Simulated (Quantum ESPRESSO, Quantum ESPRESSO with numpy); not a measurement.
Entries from a set of simulations; values are calculated unless marked as measured.

```cif
data_gap
_symmetry_space_group_name_H-M 'F-43m'
_symmetry_Int_Tables_number 216
_cell_length_a 5.4297
_cell_length_b 5.4297
_cell_length_c 5.4297
_cell_angle_alpha 90.000
_cell_angle_beta 90.000
_cell_angle_gamma 90.000
_cell_volume 160.08
loop_
_atom_site_label
_atom_site_type_symbol
_atom_site_symmetry_multiplicity
_atom_site_Wyckoff_symbol
_atom_site_fract_x
_atom_site_fract_y
_atom_site_fract_z
_atom_site_occupancy
Ga1 Ga 4 a 0.00000 0.00000 0.00000 1
P1 P 4 d 0.25000 0.25000 0.75000 1
_calc_subject 'GaP: band edges, effective masses and transport'
_calc_method 'DFT PBEsol, scalar-relativistic, plane waves, GBRV ultrasoft pseudopotentials'
_calc_program 'Quantum ESPRESSO 7.5 and Quantum ESPRESSO with numpy post-processing'
_calc_settings_of_one_run 'cutoff 45 Ry, 8×8×8 k-mesh, fixed occupations, SCF threshold 1.00e-11 Ry'
_calc_cost '8 runs, 74 s in all on 4 MPI ranks of Arm Neoverse V1, shared host (the runs of this entry)'
_calc_notes 'The valence top is 3-fold degenerate, so holes have several branches whose masses depend on direction. Spin–orbit coupling, left out here, would split a branch off, which lowers the hole density of states and the p-type Seebeck coefficient. Semilocal functionals usually give gaps that are too small, and light masses that are too light along with them. Spin–orbit coupling is left out, which can shift and split bands of the heavier elements.'
_calc_gap '1.447 eV, indirect'
_calc_valence_band_maximum 'Γ'
_calc_conduction_band_minimum 'Γ–X at 0.86'
_calc_electron_masses_m '0.224, 0.224, 1.11'
_calc_electron_valleys '6'
_calc_hole_masses_along_100_from_the_top_branch_down_m '0.368, 0.368, 0.109'
_calc_hole_masses_along_111_from_the_top_branch_down_m '0.87, 0.87, 0.0814'
_calc_seebeck_coefficient_at_300_k_n_type_1e19_cm_minus3_x_y_z '-330, -330, -330 µV/K'
_calc_seebeck_coefficient_at_300_k_p_type_1e19_cm_minus3_x_y_z '354, 354, 354 µV/K'
```

[Launcher and loader lines and one remark on files are left out of these logs.]

[Logs are printed without paths, hosts, clocks, repeated set-up lines and the standing remarks that a program may print on its own settings, such as how far it seeks lower states.]

[Hosts, paths, dates, database ids (printed as entryN), source tags and the programs' standing remarks are cut or masked in the printed files.]
